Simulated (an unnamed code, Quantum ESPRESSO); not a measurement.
# 1T-BiTeI, 1 layer: the energy at a withheld member of a series

How the rows were computed: Quantum ESPRESSO 7.5, PBE, GBRV ultrasoft. Cell and atoms are first relaxed; each strained cell is then held and the atoms relax in it. A periodic run with 15 Å of vacuum in the starting cell and a dipole correction gives the vacuum levels, and bands follow along a path. The series steps biaxial strain. Energies count from the lowest.

```
biaxial strain  energy (eV)
          -4 %       0.0631
          -3 %       0.0347
          -2 %       0.0151
          -1 %       0.0037
           0 %       0.0000
           1 %       0.0035
           2 %       0.0139
           3 %       0.0308
```

One more run was made and is withheld. What is the energy at 4 %?

By hand: The rows at 2 % and 3 % give a slope of (0.0308 − (0.0139))/(3 − (2)) = 0.0169, so a straight line gives 0.0477 eV. A parabola through these and the row at 1 % gives 0.0542 eV.

**The withheld run.** 0.0538 eV. The line misses by −0.0061 and the parabola by +0.0004 eV. The parabola does better.

**Limits.** Semilocal gaps are too small; the 1×1 cell can't ripple over many cells under compression as a free sheet would. No spin-orbit coupling.

Wall times in the study that this comes from, which may hold more runs than are used here (PBE, BiTeI, 3 atoms), all on 4 MPI ranks of Arm Neoverse V1, shared host:

| program | run | k-mesh | cutoff | runs | wall time |
| --- | --- | --- | --- | --- | --- |
| Quantum ESPRESSO's pw.x | relaxation of atoms | 12×12×1 | 50 Ry | 9 | 44 s to 4.9 min each |
| Quantum ESPRESSO's pw.x | SCF | 12×12×1 | 40 Ry | 9 | 74 to 86 s each |
| Quantum ESPRESSO's pp.x | post-processing | – | – | 9 | 1.2 to 1.4 s each |
| Quantum ESPRESSO's pw.x | bands at fixed density | – | 40 Ry | 9 | 32 to 38 s each |

Each time is that of one step. Some steps read the files of earlier runs, which need not all be listed here.

[Logs are printed without paths, hosts, clocks, repeated set-up lines and the standing remarks that a program may print on its own settings, such as how far it seeks lower states.]
